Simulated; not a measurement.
# What other settings do to the phonons of YSb (model cell, started as NiAs type)

Aim: a phonon run on YSb (model cell, started as NiAs type) at the usual settings, then tests of other inputs against it.

Method: DFT PBEsol, scalar-relativistic, plane waves, PAW.

The structure was built from a prototype and need not be the compound's stable phase.

## (1) The structure

The structure is hexagonal, space group P6_3/mmc (No. 194). The conventional cell has a = 4.290 Å, b = 4.290 Å, c = 7.408 Å, α = 90.00°, β = 90.00°, γ = 120.00°. Y has 6 Sb at 3.09 Å nearest. Nearest to Sb lie 6 Y at 3.09 Å. Farther neighbours are not listed.

As a file:

```
Y Sb
1.0
     4.29046    0.00000    0.00000
    -2.14523    3.71565    0.00000
     0.00000    0.00000    7.40839
Y Sb
2 2
Direct
  0.00000 0.00000 0.00000
  0.00000 0.00000 0.50000
  0.33333 0.66667 0.25000
  0.66667 0.33333 0.75000
```

## (2) Zone-centre response

The cell comes from relaxations at this level that are not shown. The zone centre comes first: it holds the modes that light can see, as far as symmetry allows. No field response is asked, since the mesh shows no gap.

Input file input.yaml:

```yaml
crystal:
  lattice:
    - [4.2904556944, -2.8663e-06, 0.0]
    - [-2.145225365, 3.7156450583, 0.0]
    - [0.0, 0.0, 7.4083936114]
  atoms:
    - { symbol: "Y", position: [0.0, 0.0, 0.0] }
    - { symbol: "Y", position: [0.0, 0.0, 0.5] }
    - { symbol: Sb, position: [0.3333333333, 0.6666666667, 0.25] }
    - { symbol: Sb, position: [0.6666666667, 0.3333333333, 0.75] }
kpoints:
  mp_grid: { grid: [12, 12, 6] }
hamiltonian:
  xc: pbesol
scf:
  occupations: { method: methfessel_paxton, width: 0.15 }
output:
  eigenvalues: true
phonons:
  method: dfpt
```

The run is started by

```bash
> dft run input.yaml --threads 4 --pin off --max-ram 7168MiB --backend cpu --events-out ev --progress --plain --runs-dir out
```

Numbers of over 12 decimals in the logs are rounded to 6 here.

Log:

```text
Engine: dft, x86_64-unknown-linux-gnu
Pseudopotentials: kind: paw
Pseudopotential: Y, paw, valence charge 11, recommended cutoff 420 eV (normal), Y.paw
Pseudopotential: Sb, paw, valence charge 15, recommended cutoff 420 eV (normal), Sb.paw
Functional definition: PBEsol
  exchange = pbesol_x
  correlation = pbesol_c
Crystal: 4 atoms, lattice volume = 118.103 Å³
Basis set: ecut = 420 eV, 2311 PW (Γ), exchange–correlation on 60×60×100 points (8 copies of the dense FFT grid, shifted against one another)
Bands: 32, of which v1, the nominal top of the filled ones, is band 26 counted from 1 (25 counted from 0)
Symmetry: 24 space group operations
k-points: 242 of 864 (irreducible under 2 space group operations, time reversal used)
Non-local potential: Y, projectors of the file, l = 0: 3, l = 1: 2, l = 2: 2, l = 3: 1
Non-local potential: Sb, projectors of the file, l = 0: 2, l = 1: 2, l = 2: 2, l = 3: 2
PAW form: soft (Blöchl's): semilocal exchange-correlation on the pseudo side does not see the compensation charge
PAW frozen core: Y, regenerated for the run's functional, and the local potential with it (the file was generated under x = pbe(κ = 0.804, μ = 0.219515), c = pbe(β = 0.066725))
PAW frozen core: Sb, regenerated for the run's functional, and the local potential with it (the file was generated under x = pbe(κ = 0.804, μ = 0.219515), c = pbe(β = 0.066725))
PAW one-centre angular grid: Y, 590 points (default); XC on 64 Gauss nodes
PAW one-centre angular grid: Sb, 590 points (default); XC on 64 Gauss nodes
Initial density: superposition of atomic densities (neutral atoms: chi_scale 0, normalization atom), corrected by the library's trained network
Initial wavefunctions: pseudopotential atomic-orbital guess
Functional: x = pbesol(κ = 0.804, μ = 0.123457), c = pbesol(β = 0.046)
SCF iter   1: F=—  HF=-20410.826765 eV  |F-HF|=—  |Δ(HF+E_count)|=         —  Δρ=2.74e-3  dr2=5.13e-3  ethr=1.77e-3  ⟨swp⟩=6.0  Hψ=32779  notcnv=0
preconditioner: auto → Kerker (q_TF=auto, 2.380 Å⁻¹)  [metal: Δε(μ)=0.059 eV  Ē_g=5.929 eV  σ=0.150 eV  W_gap=0.31  n_scr=22 (ndim 8)  ℏωp=13.7 eV  f_vac=0.000  D(μ)=0.54/eV (n_scr^D=2)]
SCF iter   2: F=—  HF=-20410.826385 eV  |F-HF|=—  |Δ(HF+E_count)|=   3.80e-4  S|Δr|=    0.00e0  Δρ=1.46e-3  dr2=1.82e-3  ethr=9.86e-6  ⟨swp⟩=3.1  Hψ=16220  notcnv=0
SCF iter   3: F=—  HF=-20410.826192 eV  |F-HF|=—  |Δ(HF+E_count)|=   1.93e-4  S|Δr|=    0.00e0  Δρ=2.55e-4  dr2=1.02e-4  ethr=3.49e-6  ⟨swp⟩=2.7  Hψ=12964  notcnv=0
SCF iter   4: F=—  HF=-20410.826187 eV  |F-HF|=—  |Δ(HF+E_count)|=   4.85e-6  S|Δr|=    0.00e0  Δρ=5.33e-5  dr2=6.80e-6  ethr=1.97e-7  ⟨swp⟩=2.0  Hψ=9376  notcnv=0
SCF iter   5: F=—  HF=-20410.826186 eV  |F-HF|=—  |Δ(HF+E_count)|=   1.90e-6  S|Δr|=    0.00e0  Δρ=2.25e-5  dr2=7.74e-7  ethr=1.31e-8  ⟨swp⟩=2.0  Hψ=13260  notcnv=0
SCF iter   6: F=—  HF=-20410.826186 eV  |F-HF|=—  |Δ(HF+E_count)|=   1.07e-7  S|Δr|=    0.00e0  Δρ=7.69e-6  dr2=1.46e-7  ethr=1.49e-9  ⟨swp⟩=2.0  Hψ=12925  notcnv=0
SCF iter   7: F=—  HF=-20410.826186 eV  |F-HF|=—  |Δ(HF+E_count)|=   9.60e-9  S|Δr|=    0.00e0  Δρ=1.75e-6  dr2=5.51e-9  ethr=2.80e-10  ⟨swp⟩=2.0  Hψ=9378  notcnv=0
SCF iter   8: F=—  HF=-20410.826186 eV  |F-HF|=—  |Δ(HF+E_count)|=  2.15e-10  S|Δr|=    0.00e0  Δρ=3.88e-7  dr2=2.70e-10  ethr=1.06e-11  ⟨swp⟩=3.0  Hψ=12096  notcnv=0
SCF iter   9: F=—  HF=-20410.826186 eV  |F-HF|=—  |Δ(HF+E_count)|=  3.64e-11  S|Δr|=    0.00e0  Δρ=1.22e-7  dr2=3.19e-11  ethr=1.00e-12  ⟨swp⟩=1.7  Hψ=7978  notcnv=0
SCF iter  10: F=-20410.826186 eV  HF=-20410.826186 eV  |F-HF|=3.64e-12  |Δ(HF+E_count)|=  1.09e-11  S|Δr|=    0.00e0  Δρ=1.95e-8  dr2=7.18e-13  ethr=1.00e-12  ⟨swp⟩=10.0  Hψ=35526  notcnv=0
SCF 1 converged in 10 iterations: F = -20410.826186 eV  dr2 = 7.18e-13
  greatest PAW one-centre occupation: 0.996 electrons in one spin orbital (limit 2), on the Sb atom at site 3 (counted from 0), in its partial waves of l = 2
DFPT response loops at Γ: preconditioner auto → Kerker (q_TF=auto, 2.380 Å⁻¹) (partly filled bands, converged f_vac=0.000); β = 1.00, the filter's whole step (`scf.mixing.beta` (0.50) is not read by the response loops under this deck's `scf.mixing.preconditioner`; to damp them name `kerker` or `kerker_dos`, under which they read `scf.mixing.beta`, and type it under 1.00, their step now; both keys bind the ground state too); Broyden in place of MSR1
SCF converged after 10 iterations
Stability not checked: this state was not tested for a lower state beside it, because cold or Methfessel-Paxton smearing, or corrected tetrahedra, fill the levels in a way that the test cannot read (fill_not_monotonic; see scf.lower_state_search)
Free energy (F): -20410.826186 eV
Harris-Foulkes:  -20410.826186 eV  (|F-HF|=3.64e-12)
Internal energy: -20410.826808 eV  (E = F + TS)
E sigma→0 (E₀):  -20410.826341 eV
Entropy (-TS):   0.000622 eV (0.156 meV/atom)
Fermi energy:    9.901226 eV
--- Per-component energies (eV) ---
  E_band       = -544.229952
  E_kinetic    = 1028.718733
  E_local      = -4453.721792  (includes V_loc(G=0)·N_el)
  E_nonlocal   = 833.064865
  E_hartree    = 1872.165384
  E_xc         = -620.723343
  E_vxc        = -592.831125  (∫ρ·V_xc dr)
  E_paw        = -14549.610710  (= ΣΔE_a)
  E_vpaw       = -1103.791416  (= ΣTr[D̂ρ^β])
  E_aug_tail   = 0.000001  (compensation charges beyond the density's cutoff)
  E_ewald      = -4521.681205
  E_core_change = 0.961260  (= ΣΔE_core)
  E_smearing   = 0.000622  (= −TS)
  E_closure    = -0.000000  (closes the sum)
  Σ components = -20410.826186   (vs F -20410.826186, Δ=0.00e0)
--- Band table (eV; the first three rows and the last of 242) ---
  k-point 0: bands = [... 22 lower, 8.3641, 9.7486, 10.3616, 10.8371, 10.8371, 11.2382, 11.2382, 11.3517, ... 2 higher]
  k-point 1: bands = [... 22 lower, 8.4459, 9.2689, 10.2828, 10.2828, 10.5880, 11.3091, 11.3091, 11.8840, ... 2 higher]
  k-point 2: bands = [... 22 lower, 8.6892, 8.6892, 9.6271, 9.6271, 11.0511, 11.5138, 11.5138, 12.0998, ... 2 higher]
  k-point 241: bands = [... 22 lower, 7.9120, 7.9120, 8.3056, 8.3056, 11.1135, 11.1135, 12.3592, 12.3592, ... 2 higher]
--- Phonons (Γ-DFPT): 4 representative perturbations + reference, on 242 of 864 k-points (Σ response iterations 12) ---
  k mesh reduced under 2 symmetry operations, with k and −k counted as one. Each operation leaves every solved perturbation unchanged. A smaller set is not used because it would not reduce the number of displacements times k-points to solve
  ASR residual: 9.870e-5 → 0.000e0 eV/Å²; symmetrization residual: 1.112e-4 eV/Å²
  ASR residual per site (eV/Å²): 9.87e-5 9.87e-5 8.12e-5 8.12e-5
  Γ frequencies (cm⁻¹): 0.00 0.00 0.00 104.65 104.65 110.87 110.87 137.85 139.03 139.03 168.28 199.83
  non-analytic LO–TO correction: not included (Born effective charges unavailable; polar crystals: no LO–TO splitting at Γ)
```

The job ended after 64 s (4 threads of Intel Xeon 6975P-C (Granite Rapids), shared host; peak memory 3 GiB).

Reading the cycles: dr2 is the Hartree energy of the density residual (eV), the measure of convergence; HF is the Harris–Foulkes estimate of the energy, which meets the free energy F at convergence.

This step gave:

```
volume per atom                                         : 29.53 Å³
gap on the k-mesh                                       : 0 eV
sum-rule residual before enforcement                    : 9.87e-5 eV/Å²
point group                                             : 6/mmm
highest optical mode at the zone centre (no LO-TO term) : 199.8 cm⁻¹
lowest optical zone-centre mode                         : 104.7 cm⁻¹
```

Patterns of degenerate modes are one choice out of their space. The modes at Γ (shares of kinetic energy by element, %):

| mode | frequency (cm⁻¹) | symmetry | Y % | Sb % |
| --- | --- | --- | --- | --- |
| 1 | 0.0 | acoustic | 42 | 58 |
| 2 | 0.0 | acoustic | 42 | 58 |
| 3 | 0.0 | acoustic | 42 | 58 |
| 4 | 104.7 | E2g | 0 | 100 |
| 5 | 104.7 | E2g | 0 | 100 |
| 6 | 110.9 | E2u | 100 | 0 |
| 7 | 110.9 | E2u | 100 | 0 |
| 8 | 137.8 | B1g | 0 | 100 |
| 9 | 139.0 | E1u | 58 | 42 |
| 10 | 139.0 | E1u | 58 | 42 |
| 11 | 168.3 | A2u | 58 | 42 |
| 12 | 199.8 | B2u | 100 | 0 |

Displacements in mode 5 (104.7 cm⁻¹), the largest set to 1:
```
Y1   0.00  0.00  0.00
Y2   0.00  0.00  0.00
Sb3  1.00  0.09  0.00
Sb4 -1.00 -0.09  0.00
```

Displacements in mode 10 (139.0 cm⁻¹), the largest set to 1:
```
Y1   1.00  0.00  0.00
Y2   1.00  0.00  0.00
Sb3 -0.73  0.00  0.00
Sb4 -0.73  0.00  0.00
```

Before it was imposed, the acoustic sum rule was missed by 9.9e-5 eV/Å². Small misses are needed for a sound result but don't prove that mesh and cutoff are converged. The lowest optical mode is real, 105 cm⁻¹.

## (3) Response at finite wavevector

The mesh has a single point along some directions, so zone-edge points there are not solved. Linear response on a 2×2×1 q mesh gives force constants as far as a supercell of that size would.

input.yaml: that of step 2 with these lines changed.

```diff
@@ -20 +20,9 @@
   method: dfpt
+  qmesh: [2, 2, 1]
+  temperatures: { t_max: 1000, t_step: 50 }
+  qpath:
+    path:
+      - [[0.0, 0.0, 0.0], [0.5, 0.0, 0.0], [0.33333333, 0.33333333, 0.0], [0.0, 0.0, 0.0], [0.0, 0.0, 0.5], [0.5, 0.0, 0.5], [0.33333333, 0.33333333, 0.5], [0.0, 0.0, 0.5]]
+      - [[0.5, 0.0, 0.5], [0.5, 0.0, 0.0]]
+      - [[0.33333333, 0.33333333, 0.5], [0.33333333, 0.33333333, 0.0]]
+    npoints: 10
```

Log:

```text
[...]
Crystal: 4 atoms, lattice volume = 118.103 Å³
Basis set: ecut = 420 eV, 2311 PW (Γ), exchange–correlation on 60×60×100 points (8 copies of the dense FFT grid, shifted against one another)
Bands: 32, of which v1, the nominal top of the filled ones, is band 26 counted from 1 (25 counted from 0)
Symmetry: 24 space group operations
k-points: 76 of 864
[...]
SCF iter   1: F=—  HF=-20410.826966 eV  |F-HF|=—  |Δ(HF+E_count)|=         —  Δρ=2.75e-3  dr2=5.19e-3  ethr=1.77e-3  ⟨swp⟩=6.0  Hψ=10404  notcnv=0
[...]
SCF iter  10: F=-20410.826186 eV  HF=-20410.826186 eV  |F-HF|=3.64e-12  |Δ(HF+E_count)|=    0.00e0  S|Δr|=    0.00e0  Δρ=2.10e-8  dr2=7.99e-13  ethr=1.00e-12  ⟨swp⟩=9.8  Hψ=11100  notcnv=0
SCF 1 converged in 10 iterations: F = -20410.826186 eV  dr2 = 7.99e-13
[...]
phonons: the bands overlap, so this run is a metal and interpolates without the dipole-dipole term. If the crystal is really an insulator or semiconductor, its LO-TO splitting is missing
NSCF: frozen V_eff on 76 k-points
[...]
DFPT response loops at q = (0, 0, 0) (fractional): preconditioner auto → Kerker (q_TF=auto, 2.380 Å⁻¹) (partly filled bands, converged f_vac=0.000); β = 1.00, the filter's whole step (`scf.mixing.beta` (0.50) is not read by the response loops under this deck's `scf.mixing.preconditioner`; to damp them name `kerker` or `kerker_dos`, under which they read `scf.mixing.beta`, and type it under 1.00, their step now; both keys bind the ground state too); Broyden in place of MSR1
[...]
SCF converged after 10 iterations
[...]
Free energy (F): -20410.826186 eV
[...]
Internal energy: -20410.826808 eV  (E = F + TS)
E sigma→0 (E₀):  -20410.826341 eV
Entropy (-TS):   0.000622 eV (0.156 meV/atom)
Fermi energy:    9.901226 eV
[...]
--- Band table (eV; the first three rows and the last of 76) ---
  k-point 0: bands = [... 22 lower, 8.3641, 9.7486, 10.3616, 10.8371, 10.8371, 11.2382, 11.2382, 11.3517, ... 2 higher]
  k-point 1: bands = [... 22 lower, 8.4459, 9.2689, 10.2828, 10.2828, 10.5880, 11.3091, 11.3091, 11.8840, ... 2 higher]
  k-point 2: bands = [... 22 lower, 8.6892, 8.6892, 9.6271, 9.6271, 11.0511, 11.5138, 11.5138, 12.0998, ... 2 higher]
  k-point 75: bands = [... 22 lower, 7.3758, 7.3758, 8.1476, 8.1476, 11.3269, 11.3269, 12.3695, 12.3695, ... 2 higher]
--- Phonons (Γ-DFPT): 4 representative perturbations + reference (Σ response iterations 12) ---
  ASR residual: 1.079e-4 → 0.000e0 eV/Å²; symmetrization residual: 3.003e-5 eV/Å²
  ASR residual per site (eV/Å²): 8.33e-5 8.33e-5 1.08e-4 1.08e-4
[...]
--- Phonons (arbitrary-q DFPT): 2 irreducible q on the 2×2×1 mesh ---
  q = [0.0000, 0.0000, 0.0000] (star 1, of the zone-centre solve; hermiticity 6.53e-6, symmetrization 2.98e-7): -0.00 -0.00 0.00 104.65 104.65 110.87 110.87 137.85 139.02 139.02 168.28 199.83
  q = [0.0000, -0.5000, 0.0000] (star 3, 6 solved perturbations in 1878 linear systems a pass and spin channel, the states on 436 of 864 k-point pairs; hermiticity 2.92e-6, symmetrization 9.29e-7): 58.56 70.73 88.54 111.44 113.55 121.77 122.97 128.67 137.84 166.44 169.49 183.04
  sum rule: each row above includes the acoustic sum rule's correction from the zone centre's row sums; it moved no ω² by more than (0.50 cm⁻¹)²
  mesh force constants: q→R imaginary residual 1.43e-17; ASR residual 1.079e-4 → 0.000e0 eV/Å²; symmetrization residual 8.882e-15 eV/Å²
  interpolated dispersion: 93 rows × 12 modes
  density of states and harmonic sums: on the 18×18×9 q-mesh, interpolated from the force constants of a 2×2×1 supercell (no non-analytic term)
  largest difference from the sums on the solved wave vectors: F 1.60e-1 eV, S 2.25e-4 and C_V 6.45e-5 eV/K
  zero-point energy: 0.089706 eV/cell   skipped modes (ω ≤ 0): 3   left out of the sums: 8.57e-5 of the cell's modes: C_V's classical limit lies that fraction below 3 k_B per atom; for a crystal, a wire or a layer, F and S can be off by more, and a phonons.interpolated_qmesh denser along its periods is the remedy for the sampling
```

The job ended after 2.7 min (4 threads; peak memory 3.7 GiB).

Numbers from this step:

```yaml
sum_rule_residual_before_enforcement: 1.08e-4 eV/Å²
lowest_mode_on_the_q_mesh_acoustic_modes_at_gamma_apart: 58.56 cm⁻¹
highest_frequency_at_a_solved_wavevector_no_lo_to_term_at_gamma: 199.8 cm⁻¹
```

Frequencies (cm⁻¹) solved at each irreducible wavevector; negative means imaginary. Frequencies by wavevector, by row:

| q in reciprocal lattice units | star | mode 1 | mode 2 | mode 3 | mode 4 | mode 10 | mode 11 | mode 12 |
| --- | --- | --- | --- | --- | --- | --- | --- | --- |
| 0 0 0 | 1 | 0 | 0 | 0 | 104.7 | 139 | 168.3 | 199.8 |
| 0 -0.5 0 | 3 | 58.6 | 70.7 | 88.5 | 111.4 | 166.4 | 169.5 | 183 |

Symmetry leaves 2 wavevectors to solve. The lowest mode among them, the acoustic zeros apart, lies at q = (0, -0.5, 0) and is real, 58.6 cm⁻¹.

## (4) Test: one atom moved

The change under test: one atom moved. Away from rest the second derivatives are not those of a minimum. Against the base run the input also has no q mesh and a cap on SCF iterations.

Input file input.yaml:

```yaml
crystal:
  lattice:
    - [4.2904556944, -2.8663e-06, 0.0]
    - [-2.145225365, 3.7156450583, 0.0]
    - [0.0, 0.0, 7.4083936114]
  atoms:
    - { symbol: "Y", position: [0.0186460452, 1.44e-08, 0.0] }
    - { symbol: "Y", position: [0.0, 0.0, 0.5] }
    - { symbol: Sb, position: [0.3333333333, 0.6666666667, 0.25] }
    - { symbol: Sb, position: [0.6666666667, 0.3333333333, 0.75] }
kpoints:
  mp_grid: { grid: [12, 12, 6] }
hamiltonian:
  xc: pbesol
scf:
  occupations: { method: methfessel_paxton, width: 0.15 }
  max_iter: 70
output:
  eigenvalues: true
phonons:
  method: dfpt
```

Log:

```text
Engine: dft, x86_64-unknown-linux-gnu
Pseudopotentials: kind: paw
Pseudopotential: Y, paw, valence charge 11, recommended cutoff 420 eV (normal), Y.paw
Pseudopotential: Sb, paw, valence charge 15, recommended cutoff 420 eV (normal), Sb.paw
Functional definition: PBEsol
  exchange = pbesol_x
  correlation = pbesol_c
Crystal: 4 atoms, lattice volume = 118.103 Å³
Basis set: ecut = 420 eV, 2311 PW (Γ), exchange–correlation on 60×60×100 points (8 copies of the dense FFT grid, shifted against one another)
Bands: 32, of which v1, the nominal top of the filled ones, is band 26 counted from 1 (25 counted from 0)
Symmetry: 2 space group operations
k-points: 436 of 864 (irreducible under 1 space group operation, time reversal used)
Non-local potential: Y, projectors of the file, l = 0: 3, l = 1: 2, l = 2: 2, l = 3: 1
Non-local potential: Sb, projectors of the file, l = 0: 2, l = 1: 2, l = 2: 2, l = 3: 2
PAW form: soft (Blöchl's): semilocal exchange-correlation on the pseudo side does not see the compensation charge
PAW frozen core: Y, regenerated for the run's functional, and the local potential with it (the file was generated under x = pbe(κ = 0.804, μ = 0.219515), c = pbe(β = 0.066725))
PAW frozen core: Sb, regenerated for the run's functional, and the local potential with it (the file was generated under x = pbe(κ = 0.804, μ = 0.219515), c = pbe(β = 0.066725))
PAW one-centre angular grid: Y, 590 points (default); XC on 64 Gauss nodes
PAW one-centre angular grid: Sb, 590 points (default); XC on 64 Gauss nodes
Initial density: superposition of atomic densities (neutral atoms: chi_scale 0, normalization atom), corrected by the library's trained network
Initial wavefunctions: pseudopotential atomic-orbital guess
Functional: x = pbesol(κ = 0.804, μ = 0.123457), c = pbesol(β = 0.046)
SCF iter   1: F=—  HF=-20410.814494 eV  |F-HF|=—  |Δ(HF+E_count)|=         —  Δρ=2.74e-3  dr2=5.13e-3  ethr=1.77e-3  ⟨swp⟩=6.0  Hψ=59271  notcnv=0
preconditioner: auto → Kerker (q_TF=auto, 2.380 Å⁻¹)  [metal: Δε(μ)=0.078 eV  Ē_g=5.928 eV  σ=0.150 eV  W_gap=0.42  n_scr=22 (ndim 8)  ℏωp=13.7 eV  f_vac=0.000  D(μ)=0.52/eV (n_scr^D=2)]
SCF iter   2: F=—  HF=-20410.814055 eV  |F-HF|=—  |Δ(HF+E_count)|=   4.40e-4  S|Δr|=    0.00e0  Δρ=1.47e-3  dr2=1.81e-3  ethr=9.86e-6  ⟨swp⟩=3.1  Hψ=29370  notcnv=0
SCF iter   3: F=—  HF=-20410.813862 eV  |F-HF|=—  |Δ(HF+E_count)|=   1.93e-4  S|Δr|=    0.00e0  Δρ=2.54e-4  dr2=1.01e-4  ethr=3.49e-6  ⟨swp⟩=2.5  Hψ=22875  notcnv=0
SCF iter   4: F=—  HF=-20410.813857 eV  |F-HF|=—  |Δ(HF+E_count)|=   4.39e-6  S|Δr|=    0.00e0  Δρ=5.39e-5  dr2=6.89e-6  ethr=1.94e-7  ⟨swp⟩=2.0  Hψ=17090  notcnv=0
SCF iter   5: F=—  HF=-20410.813856 eV  |F-HF|=—  |Δ(HF+E_count)|=   1.65e-6  S|Δr|=    0.00e0  Δρ=2.24e-5  dr2=7.56e-7  ethr=1.33e-8  ⟨swp⟩=2.0  Hψ=23877  notcnv=0
SCF iter   6: F=—  HF=-20410.813860 eV  |F-HF|=—  |Δ(HF+E_count)|=   4.20e-6  S|Δr|=    0.00e0  Δρ=7.57e-6  dr2=1.43e-7  ethr=1.45e-9  ⟨swp⟩=2.0  Hψ=23241  notcnv=0
SCF iter   7: F=—  HF=-20410.813860 eV  |F-HF|=—  |Δ(HF+E_count)|=   1.03e-8  S|Δr|=    0.00e0  Δρ=1.83e-6  dr2=6.27e-9  ethr=2.74e-10  ⟨swp⟩=2.0  Hψ=16893  notcnv=0
SCF iter   8: F=—  HF=-20410.813860 eV  |F-HF|=—  |Δ(HF+E_count)|=  1.09e-10  S|Δr|=    0.00e0  Δρ=3.72e-7  dr2=2.35e-10  ethr=1.21e-11  ⟨swp⟩=3.0  Hψ=21830  notcnv=0
SCF iter   9: F=—  HF=-20410.813860 eV  |F-HF|=—  |Δ(HF+E_count)|=  4.73e-11  S|Δr|=    0.00e0  Δρ=1.26e-7  dr2=3.21e-11  ethr=1.00e-12  ⟨swp⟩=1.2  Hψ=13623  notcnv=0
SCF iter  10: F=-20410.813860 eV  HF=-20410.813860 eV  |F-HF|=7.28e-12  |Δ(HF+E_count)|=  1.46e-11  S|Δr|=    0.00e0  Δρ=2.40e-8  dr2=9.66e-13  ethr=1.00e-12  ⟨swp⟩=10.2  Hψ=64108  notcnv=0
SCF 1 converged in 10 iterations: F = -20410.813860 eV  dr2 = 9.66e-13
[...]
DFPT response loops at Γ: preconditioner auto → Kerker (q_TF=auto, 2.380 Å⁻¹) (partly filled bands, converged f_vac=0.000); β = 1.00, the filter's whole step (`scf.mixing.beta` (0.50) is not read by the response loops under this deck's `scf.mixing.preconditioner`; to damp them name `kerker` or `kerker_dos`, under which they read `scf.mixing.beta`, and type it under 1.00, their step now; both keys bind the ground state too); Broyden in place of MSR1
```

It took 1.9 min on 4 threads; peak memory 4.4 GiB.

The run was cut off at the time limit after its SCF cycle had converged; no result of it is taken.

The program's message: “Warning: RAYON_”

The fault put into the input: an atom off its rest position.

(Continued in part 2 of 2.)

[Logs are printed without paths, hosts, clocks, repeated set-up lines and the standing remarks that a program may print on its own settings, such as how far it seeks lower states.]

[Hosts, paths, dates, database ids (printed as entryN), source tags and the programs' standing remarks are cut or masked in the printed files.]
